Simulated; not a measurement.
# TaN/AlN/ZrN under bias, part 4 of 4

What current flows through TaN/AlN/ZrN, and is the curve linear and symmetric? The lower electrode is TaN rock salt(111), the upper one ZrN rock salt(111); the barrier is AlN zinc blende(111) (whole bilayers). In the first transport cell, after relaxation, the nearest pair of electrode and barrier is Ta–N at 2.06 Å, along the normal, at the lower face and N–Al at 1.87 Å, along the normal, at the upper one. All share a net of side 3.125 Å, which strains the lower electrode by +0.0 %, the upper one by -3.9 % and the barrier by +0.4 %, against typed lattice constants near PBE's. The first steps treat the bulk electrodes alone.

PBE DFT, plane waves, PAW files (the session's first sound run).

So far. Step 4 (Relaxing the interfaces): The largest force component on a free atom ends at 0.014 eV/Å. At one or more of this run's solves the program warned of density in the dipole ramp over its bound, where dipole, forces and levels can be off. Step 5 (The voltage sweep): All 7 points reached self-consistency. On every other mesh point the currents change by up to 19 %. The leads' potential repeats within 47 meV, on the large side, so longer leads could move the currents.

## 6. Transmission over a wide range of energy

This step: PBE DFT, plane waves, PAW files; ballistic transmission by layer matching between semi-infinite leads.

System of this step: TaN/AlN/ZrN. The cell holds 34 atoms: 8 Ta, 17 N, 2 Al and 7 Zr. Cell: a = 3.125 Å, b = 3.125 Å, c = 57.917 Å, α = 90.0°, β = 90.0°, γ = 120.0°. Regions: left electrode, 15 atoms (8 Ta and 7 N); barrier, 4 atoms (2 N and 2 Al); right electrode, 15 atoms (8 N and 7 Zr). Vacuum lies along c.

The relaxed core is set between ideal electrode layers (this cell holds 4 atomic planes between the electrodes; where that differs from the relaxed slab, whole periods were copied in or cut out without a new relaxation), which the solver continues as semi-infinite leads. A wide energy window on a coarse mesh (12×12) shows where the Fermi level lies against the barrier's bands; the projected density of states shows how far the metals' states reach in.

Input file input.yaml:

```yaml
crystal:
  lattice:
    - [3.125, 0.0, 0.0]
    - [-1.5625, 2.7063293868, 0.0]
    - [0.0, 0.0, 57.9173226435]
  atoms:
    - { symbol: Ta, position: [0.33333333, 0.66666667, 0.1208619404] }
    - { symbol: "N", position: [0.66666667, 0.33333333, 0.1428425066] }
    - { symbol: Ta, position: [0.0, 0.0, 0.1648230727] }
    - { symbol: "N", position: [0.33333333, 0.66666667, 0.1868036389] }
    - { symbol: Ta, position: [0.66666667, 0.33333333, 0.208784205] }
    - { symbol: "N", position: [0.0, 0.0, 0.2307647711] }
    - { symbol: Ta, position: [0.33333333, 0.66666667, 0.2527453373] }
    - { symbol: "N", position: [0.66666667, 0.33333333, 0.2747259034] }
    - { symbol: Ta, position: [0.0, 0.0, 0.2967064695] }
    - { symbol: "N", position: [0.33333333, 0.66666667, 0.3186870357] }
    - { symbol: Ta, position: [0.66666667, 0.33333333, 0.3406676018] }
    - { symbol: "N", position: [0.0, 0.0, 0.362648168] }
    - { symbol: Ta, position: [0.33333333, 0.66666667, 0.3846287341] }
    - { symbol: "N", position: [0.66666667, 0.33333333, 0.4066093002] }
    - { symbol: Ta, position: [0.0, 0.0, 0.4300685402] }
    - { symbol: "N", position: [0.0, 0.0, 0.4656130975] }
    - { symbol: Al, position: [0.33333333, 0.66666667, 0.4759540222] }
    - { symbol: "N", position: [0.33333333, 0.66666667, 0.5086889248] }
    - { symbol: Al, position: [0.66666667, 0.33333333, 0.519794033] }
    - { symbol: "N", position: [0.66666667, 0.33333333, 0.5521498786] }
    - { symbol: Zr, position: [0.0, 0.0, 0.5718330543] }
    - { symbol: "N", position: [0.33333333, 0.66666667, 0.5954719009] }
    - { symbol: Zr, position: [0.66666667, 0.33333333, 0.6191107474] }
    - { symbol: "N", position: [0.0, 0.0, 0.642749594] }
    - { symbol: Zr, position: [0.33333333, 0.66666667, 0.6663884405] }
    - { symbol: "N", position: [0.66666667, 0.33333333, 0.6900272871] }
    - { symbol: Zr, position: [0.0, 0.0, 0.7136661337] }
    - { symbol: "N", position: [0.33333333, 0.66666667, 0.7373049802] }
    - { symbol: Zr, position: [0.66666667, 0.33333333, 0.7609438268] }
    - { symbol: "N", position: [0.0, 0.0, 0.7845826733] }
    - { symbol: Zr, position: [0.33333333, 0.66666667, 0.8082215199] }
    - { symbol: "N", position: [0.66666667, 0.33333333, 0.8318603664] }
    - { symbol: Zr, position: [0.0, 0.0, 0.855499213] }
    - { symbol: "N", position: [0.33333333, 0.66666667, 0.8791380596] }
kpoints:
  mp_grid: { grid: [12, 12, 1] }
scf:
  occupations: { method: fermi_dirac, width: 0.1 }
  max_iter: 150
hamiltonian:
  xc: pbe
output:
  transmission:
    kmesh: [12, 12]
    e_range: [-4, 2]
    de: 0.1
    leads: [[6, 8], [26, 28]]
  dos: { projected: true, e_range: [-6, 5], de: 0.05 }
  write_potential: true
  write_density: true
  volumetric_format: npy
```

Launch:

```
dft run input.yaml --threads 8 --pin off --max-ram 20480MiB --backend cpu --events-out ev --progress --plain --runs-dir out
```

Numbers of over 12 decimals in the logs are rounded to 6 here.

The log of the run:

```text
[...]
Crystal: 34 atoms, lattice volume = 489.823 Å³
Basis set: ecut = 420 eV, 9505 PW (Γ)
Bands: 174, of which v1, the nominal top of the filled ones, is band 140 counted from 1 (139 counted from 0)
Symmetry: 6 space group operations
[...]
k-points: 19 of 144 (time reversal used)
[...]
SCF iter   1: F=—  HF=-116388.981993 eV  |F-HF|=—  |Δ(HF+E_count)|=         —  Δρ=3.09e-2  dr2=1.49e3  ethr=1.77e-3  ⟨swp⟩=7.6  Hψ=15581  notcnv=0  defer=3
[...]
SCF iter  10: F=-116385.064989 eV  HF=-116385.064989 eV  |F-HF|=2.59e-8  |Δ(HF+E_count)|=   1.05e-7  Δρ=2.53e-6  dr2=5.75e-8  ethr=3.58e-11  ⟨swp⟩=15.8  Hψ=16744  notcnv=0
SCF 1 converged in 10 iterations: F = -116385.064989 eV  dr2 = 5.75e-8
[...]
transmission: 104 of 988 steps passed
transmission: 201 of 988 steps passed
[...]
transmission: 988 of 988 steps passed
[...]
SCF converged after 10 iterations
Free energy (F): -116385.064989 eV
[...]
Internal energy: -116384.619516 eV  (E = F + TS)
E sigma→0 (E₀):  -116384.842253 eV
Entropy (-TS):   -0.445472 eV (-13.102 meV/atom)
Fermi energy:    12.771964 eV
[...]
--- Band table (eV; the first three rows and the last of 19) ---
  k-point 0: bands = [... 136 lower, 11.7888, 12.1306, 12.2527, 12.4576, 12.4576, 12.4964, 12.4964, 12.7333, ... 30 higher]
  k-point 1: bands = [... 136 lower, 12.0453, 12.0680, 12.2482, 12.4162, 12.4945, 12.5845, 12.6216, 12.6934, ... 30 higher]
  k-point 2: bands = [... 136 lower, 11.9943, 12.2854, 12.4325, 12.4946, 12.4970, 12.5830, 12.7867, 12.9750, ... 30 higher]
  k-point 18: bands = [... 136 lower, 12.5420, 12.9084, 13.2351, 13.2866, 13.4372, 13.7554, 13.7703, 13.7760, ... 30 higher]
--- Transmission ---
  basis      : 73 plane waves across, 52 finite elements along
  points     : 19, standing for a mesh of 12 x 12
  energies   : 61 from -4.000000 to 2.000000 eV about the Fermi level, 0.100000 eV apart; the leads are filled to 0.000000 eV, and channels, transmission and decay are at 0.000000 eV
  crystal 0  : Ta1N1, at the sites [6, 8], period 2.5461 Å, over 17.82 Å; its Hamiltonian steps by up to 21.5 meV
    offset         : up to 0.0000 Å between an atom of the period and one for which it stands
    channels       : 1.875000e0 a spin
    conductance    : none, the energies end too early or step too widely for 300 K: set another output.transmission.e_range or a lower de, or, where they end at an eighth of basis.ecutwfc, a higher one
    slowest decay  : 0.0249 /Å at (0.3333, 0.3333)
  crystal 1  : Zr1N1, at the sites [26, 28], period 2.7382 Å, over 19.17 Å; its Hamiltonian steps by up to 17.7 meV
[...]
channels       : 1.208333e0 a spin
[...]
slowest decay  : 0.4309 /Å at (0.3333, 0.3333)
  junction   : crystal 0 to crystal 1, 17.06 to 41.16 Å
    transmission   : 2.319761e-2 a spin
[...]
```

It took 84 s on 8 threads of Arm Neoverse V2, shared host; peak memory 4.2 GiB; 10 min of CPU time.

This step gave:

* free energy: -116385.0650 eV
* Fermi energy: 12.77 eV
* level to which the leads are filled: 0 eV from the Fermi level
* transmission at the Fermi level (a spin, zone mean): 0.02320
* channels of the lower lead: 1.875
* channels of the upper lead: 1.208
* potential step in the lower lead: 21.5 meV
* potential step in the upper lead: 17.7 meV

One spin. Transmission, zone mean against energy, zero at the Fermi level:

energy (eV), transmission, zone mean and a bar:
```
    -4.00     0.0155 #########
    -3.80     0.0385 ######################
    -3.70     0.0524 #############################
    -3.60     0.0087 #####
    -3.40     0.0000 
    -3.20     0.0095 #####
    -3.00     0.0117 #######
    -2.80     0.0062 ####
    -2.60     0.0033 ##
    -2.30     0.0167 #########
    -2.10     0.0036 ##
    -1.90     0.0029 ##
    -1.70     0.0025 #
    -1.50     0.0028 ##
    -1.30     0.0034 ##
    -1.10     0.0033 ##
    -0.90     0.0035 ##
    -0.70     0.0042 ##
    -0.50     0.0069 ####
    -0.30     0.0144 ########
    -0.10     0.0135 ########
     0.00     0.0232 #############
     0.10     0.0485 ###########################
     0.20     0.0533 ##############################
     0.30     0.0178 ##########
     0.60     0.0069 ####
     0.80     0.0066 ####
     1.00     0.0050 ###
     1.20     0.0053 ###
     1.40     0.0066 ####
     1.60     0.0090 #####
     1.80     0.0103 ######
     2.00     0.0136 ########
```

One spin. Table of open channels, zone mean by energy, zero at the Fermi level:

```tsv
energy (eV)	lower lead	upper lead
-4.00	0.333	1.23
-3.70	0.396	0.979
-3.40	0.396	0.417
-3.10	0.646	0.312
-2.90	0.729	0.167
-2.60	0.729	0.118
-2.30	0.938	0.312
-2.00	1.12	0.396
-1.70	1.25	0.396
-1.40	1.38	0.729
-1.10	1.46	0.729
-0.90	1.58	0.861
-0.60	1.58	0.903
-0.30	1.88	1.15
0.00	1.88	1.21
0.30	1.93	1.42
0.60	2.01	1.5
0.90	2.39	1.67
1.10	2.39	1.62
1.40	2.60	1.62
1.70	2.94	1.67
2.00	3.31	1.97
```

Transmission over k1 and k2. At 0.0000 eV from the Fermi level.

Ten even steps from '_' (0.000) to '@' (0.190):
```
::@@::____::@@::::____::
..::..______..::..______
________________________
..__________________..::
::::________________::::
..@@..______________..@@
::::::________________::
..::..__________________
________________________
..______..::..______..::
::::____::::@@::____::@@
..::..__..::..::..__..::
```
Columns: k1 (b1) from -0.5 to 0.417; rows upwards: k2 (b2) from -0.5 to 0.417.

Open channels of the lower lead over k1 and k2. At 0.0000 eV from the Fermi level.

Values, 12 rows by 12 columns:
```
1.00 1.00 2.00 2.00 2.00 2.00 1.00 1.00 1.00 2.00 2.00 1.00
1.00 2.00 1.00 2.00 1.00 2.00 1.00 2.00 1.00 2.00 0.00 2.00
2.00 2.00 2.00 3.00 3.00 3.00 3.00 2.00 2.00 2.00 2.00 2.00
1.00 2.00 1.00 3.00 3.00 3.00 3.00 3.00 1.00 2.00 1.00 1.00
1.00 2.00 2.00 3.00 3.00 3.00 3.00 3.00 3.00 2.00 2.00 1.00
1.00 1.00 1.00 3.00 3.00 3.00 3.00 3.00 3.00 3.00 1.00 1.00
1.00 1.00 2.00 2.00 3.00 3.00 3.00 3.00 3.00 3.00 2.00 2.00
1.00 1.00 1.00 2.00 1.00 3.00 3.00 3.00 3.00 3.00 1.00 2.00
2.00 2.00 2.00 2.00 2.00 2.00 3.00 3.00 3.00 3.00 2.00 2.00
1.00 2.00 0.00 2.00 1.00 2.00 1.00 2.00 1.00 2.00 1.00 2.00
1.00 1.00 2.00 2.00 1.00 1.00 1.00 2.00 2.00 2.00 2.00 1.00
1.00 1.00 1.00 2.00 1.00 1.00 1.00 1.00 1.00 2.00 1.00 1.00
```
Columns: k1 (b1) from -0.5 to 0.417; rows upwards: k2 (b2) from -0.5 to 0.417.

Open channels of the upper lead over k1 and k2. At 0.0000 eV from the Fermi level.

Values, 12 rows by 12 columns:
```
1.00 1.00 1.00 2.00 2.00 1.00 1.00 1.00 1.00 1.00 1.00 1.00
1.00 1.00 1.00 1.00 2.00 1.00 1.00 1.00 1.00 1.00 0.00 1.00
2.00 2.00 1.00 1.00 1.00 1.00 1.00 1.00 2.00 2.00 1.00 1.00
1.00 2.00 2.00 1.00 1.00 1.00 1.00 1.00 2.00 2.00 1.00 1.00
1.00 1.00 1.00 1.00 1.00 2.00 2.00 1.00 1.00 1.00 1.00 1.00
1.00 1.00 1.00 1.00 1.00 2.00 3.00 2.00 1.00 1.00 1.00 1.00
1.00 1.00 1.00 1.00 1.00 1.00 2.00 2.00 1.00 1.00 1.00 1.00
1.00 1.00 1.00 2.00 2.00 1.00 1.00 1.00 1.00 1.00 2.00 2.00
2.00 1.00 1.00 2.00 2.00 1.00 1.00 1.00 1.00 1.00 1.00 2.00
1.00 1.00 0.00 1.00 1.00 1.00 1.00 1.00 2.00 1.00 1.00 1.00
1.00 1.00 1.00 1.00 1.00 1.00 1.00 1.00 2.00 2.00 1.00 1.00
1.00 1.00 1.00 2.00 1.00 1.00 1.00 1.00 1.00 2.00 1.00 1.00
```
Columns: k1 (b1) from -0.5 to 0.417; rows upwards: k2 (b2) from -0.5 to 0.417.

Projected DOS an atom over height of the atomic layer and energy from the Fermi level. Layers: Ta N Ta N Ta N Ta N Ta N Ta N Ta N Ta N Al N Al N Zr N Zr N Zr N Zr N Zr N Zr N Zr N; projections on atoms miss part of the total, and the computed bands can run out at the top of the range; a column is the mean of 3 neighbouring layers, the last of those left over.

Values in states/eV, 22 rows by 12 columns, each cell a mean:
```
0.96 0.63 0.97 0.60 1.02 0.06 0.34 0.42 0.75 0.44 0.61 0.21
1.13 0.65 1.06 0.64 1.11 0.05 0.38 0.41 0.71 0.43 0.52 0.21
1.34 0.88 1.32 0.83 0.94 0.04 0.36 0.39 0.58 0.35 0.40 0.16
1.07 0.49 0.93 0.58 0.77 0.03 0.28 0.32 0.51 0.37 0.36 0.17
0.89 0.48 0.68 0.50 0.66 0.03 0.24 0.31 0.54 0.35 0.35 0.22
0.79 0.38 0.65 0.36 0.63 0.03 0.18 0.26 0.39 0.27 0.29 0.25
0.60 0.29 0.50 0.31 0.67 0.08 0.16 0.30 0.44 0.29 0.29 0.46
0.60 0.30 0.47 0.28 0.57 0.07 0.09 0.21 0.36 0.21 0.51 3.08
0.71 0.30 0.42 0.31 0.54 0.06 0.09 0.23 0.30 0.23 0.30 1.53
0.75 0.33 0.44 0.28 0.50 0.05 0.04 0.15 0.19 0.13 0.30 1.34
0.51 0.21 0.31 0.21 0.32 0.03 0.04 0.15 0.24 0.18 0.26 0.97
0.52 0.23 0.34 0.27 0.40 0.05 0.03 0.09 0.16 0.10 0.21 0.75
0.36 0.17 0.29 0.16 0.31 0.34 0.63 0.22 0.11 0.09 0.46 1.37
0.29 0.13 0.20 0.15 0.29 0.41 0.69 0.19 0.07 0.08 0.16 0.28
0.23 0.15 0.21 0.15 0.27 1.10 0.53 0.16 0.07 0.09 0.04 0.01
0.12 0.09 0.09 0.10 0.19 0.97 0.65 0.18 0.17 0.27 0.15 0.02
0.08 0.08 0.09 0.07 0.19 1.04 0.72 0.43 0.37 0.50 0.50 0.04
0.05 0.08 0.08 0.08 0.15 0.61 0.39 0.69 0.55 0.77 0.89 0.06
0.04 0.11 0.09 0.13 0.14 0.53 0.52 1.48 1.28 1.42 1.28 0.06
0.13 0.26 0.19 0.27 0.30 0.52 0.48 1.57 1.22 1.57 1.00 0.06
0.32 0.47 0.34 0.48 0.58 0.57 0.45 1.12 0.89 1.03 0.66 0.04
0.56 0.60 0.49 0.54 0.62 0.34 0.31 0.74 0.60 0.79 0.46 0.02
```
Columns: height of the atomic layer (Å) from 8.27 to 50.9 (not evenly spaced); rows upwards: energy from the Fermi level (eV) from -6 to 2.9.

At the Fermi level the transmission is 0.023, as a zone mean for one spin on this coarse mesh. At the Fermi level the layers of this cell's barrier hold from 0.027 to 0.092 states an eV and atom. In the worse lead the potential repeats within 22 meV, which the program lets pass.

## 7. The same cell, other settings

This step: PBE DFT, plane waves, PAW files; current against voltage, self-consistent between two reservoirs; changed: output.current_voltage.bias = [].

System of this step: TaN/AlN/ZrN. The cell holds 37 atoms: 9 Ta, 18 N, 2 Al and 8 Zr. Cell: a = 3.125 Å, b = 3.125 Å, c = 61.833 Å, α = 90.0°, β = 90.0°, γ = 120.0°. Regions: left electrode, 17 atoms (9 Ta and 8 N); barrier, 4 atoms (2 N and 2 Al); right electrode, 16 atoms (8 N and 8 Zr). Vacuum lies along c.

The setting was drawn as a possible misstep, on purpose. Where the input is shown as a difference, that is against the step before, not the twin.

Input file input.yaml:

```yaml
crystal:
  lattice:
    - [3.125, 0.0, 0.0]
    - [-1.5625, 2.7063293868, 0.0]
    - [0.0, 0.0, 61.8325324282]
  atoms:
    - { symbol: Ta, position: [0.66666667, 0.33333333, 0.1132090135] }
    - { symbol: "N", position: [0.0, 0.0, 0.1337977795] }
    - { symbol: Ta, position: [0.33333333, 0.66666667, 0.1543865455] }
    - { symbol: "N", position: [0.66666667, 0.33333333, 0.1749753115] }
    - { symbol: Ta, position: [0.0, 0.0, 0.1955640775] }
    - { symbol: "N", position: [0.33333333, 0.66666667, 0.2161528435] }
    - { symbol: Ta, position: [0.66666667, 0.33333333, 0.2367416095] }
    - { symbol: "N", position: [0.0, 0.0, 0.2573303755] }
    - { symbol: Ta, position: [0.33333333, 0.66666667, 0.2779191415] }
    - { symbol: "N", position: [0.66666667, 0.33333333, 0.2985079075] }
    - { symbol: Ta, position: [0.0, 0.0, 0.3190966734] }
    - { symbol: "N", position: [0.33333333, 0.66666667, 0.3396854394] }
    - { symbol: Ta, position: [0.66666667, 0.33333333, 0.3602742054] }
    - { symbol: "N", position: [0.0, 0.0, 0.3808629714] }
    - { symbol: Ta, position: [0.33333333, 0.66666667, 0.4014517374] }
    - { symbol: "N", position: [0.66666667, 0.33333333, 0.4220405034] }
    - { symbol: Ta, position: [0.0, 0.0, 0.4440143143] }
    - { symbol: "N", position: [0.0, 0.0, 0.4773082052] }
    - { symbol: Al, position: [0.33333333, 0.66666667, 0.486994347] }
    - { symbol: "N", position: [0.33333333, 0.66666667, 0.5176564893] }
    - { symbol: Al, position: [0.66666667, 0.33333333, 0.5280584268] }
    - { symbol: "N", position: [0.66666667, 0.33333333, 0.5583655139] }
    - { symbol: Zr, position: [0.0, 0.0, 0.5768023593] }
    - { symbol: "N", position: [0.33333333, 0.66666667, 0.5989444041] }
    - { symbol: Zr, position: [0.66666667, 0.33333333, 0.6210864489] }
    - { symbol: "N", position: [0.0, 0.0, 0.6432284937] }
    - { symbol: Zr, position: [0.33333333, 0.66666667, 0.6653705385] }
    - { symbol: "N", position: [0.66666667, 0.33333333, 0.6875125833] }
    - { symbol: Zr, position: [0.0, 0.0, 0.7096546281] }
    - { symbol: "N", position: [0.33333333, 0.66666667, 0.7317966729] }
    - { symbol: Zr, position: [0.66666667, 0.33333333, 0.7539387177] }
    - { symbol: "N", position: [0.0, 0.0, 0.7760807625] }
    - { symbol: Zr, position: [0.33333333, 0.66666667, 0.7982228073] }
    - { symbol: "N", position: [0.66666667, 0.33333333, 0.8203648521] }
    - { symbol: Zr, position: [0.0, 0.0, 0.8425068969] }
    - { symbol: "N", position: [0.33333333, 0.66666667, 0.8646489417] }
    - { symbol: Zr, position: [0.66666667, 0.33333333, 0.8867909865] }
kpoints:
  mp_grid: { grid: [12, 12, 1] }
scf:
  occupations: { method: fermi_dirac, width: 0.1 }
  max_iter: 150
hamiltonian:
  xc: pbe
output:
  current_voltage:
    bias: []
    kmesh: [24, 24]
    leads: [[7, 9], [28, 30]]
    electrode_ends: [16, 21]
  write_potential: true
  write_density: true
  volumetric_format: npy
```

The log of the run:

```text
Error: invalid value for `output.current_voltage.bias`: must list at least one voltage
```

It took 0.05 s on 8 threads; peak memory 0.087 GiB.

The input was rejected at the start.

The program's message: “Error: invalid value for `output.current_voltage.bias`: must list at least one voltage”

The change that led to it: output.current_voltage.bias = [].

## 8. Summary of results

```json
{
  "conductance at zero bias": "2.5e13 S/m²",
  "current density at -1.3 V": "-1.4e13 A/m²",
  "current density at -0.8 V": "-1.3e13 A/m²",
  "current density at -0.15 V": "-4.7e12 A/m²",
  "current density at +0.15 V": "3.0e12 A/m²",
  "current density at +0.8 V": "1.1e13 A/m²",
  "current density at +1.3 V": "1.7e13 A/m²"
}
```

What this shows: At 1.3 V the junction carries 1.7e13 A/m². Against the linear law (zero-bias conductance times bias) the currents are 0.43 (-1.3 V), 0.67 (-0.8 V), 1.3 (-0.15 V), 0.79 (+0.15 V), 0.55 (+0.8 V) and 0.53 (+1.3 V) times as large. At the Fermi level the layers of the barrier in the wide-window run (4 planes) hold from 0.027 to 0.092 states an eV and atom. The forward current is 0.63 times the reverse one at ±0.15 V, 0.82 times the reverse one at ±0.8 V and 1.2 times the reverse one at ±1.3 V. On every other mesh point the current differs by up to 19 %, and the leads' misfit reaches 47 meV; ratios near 1 within such errors aren't resolved. Between 98 and 99 % of the bias drops across the junction. No spin-orbit coupling, phonons, disorder or image charges enter; the interfaces are ordered, one cell wide and lattice-matched by strain. Semilocal gaps are too small, which can bring a band edge of the barrier nearer to the Fermi level than it is.

[Logs are printed without paths, hosts, clocks, repeated set-up lines and the standing remarks that a program may print on its own settings, such as how far it seeks lower states.]

[Hosts, paths, dates, database ids (printed as entryN), source tags and the programs' standing remarks are cut or masked in the printed files.]
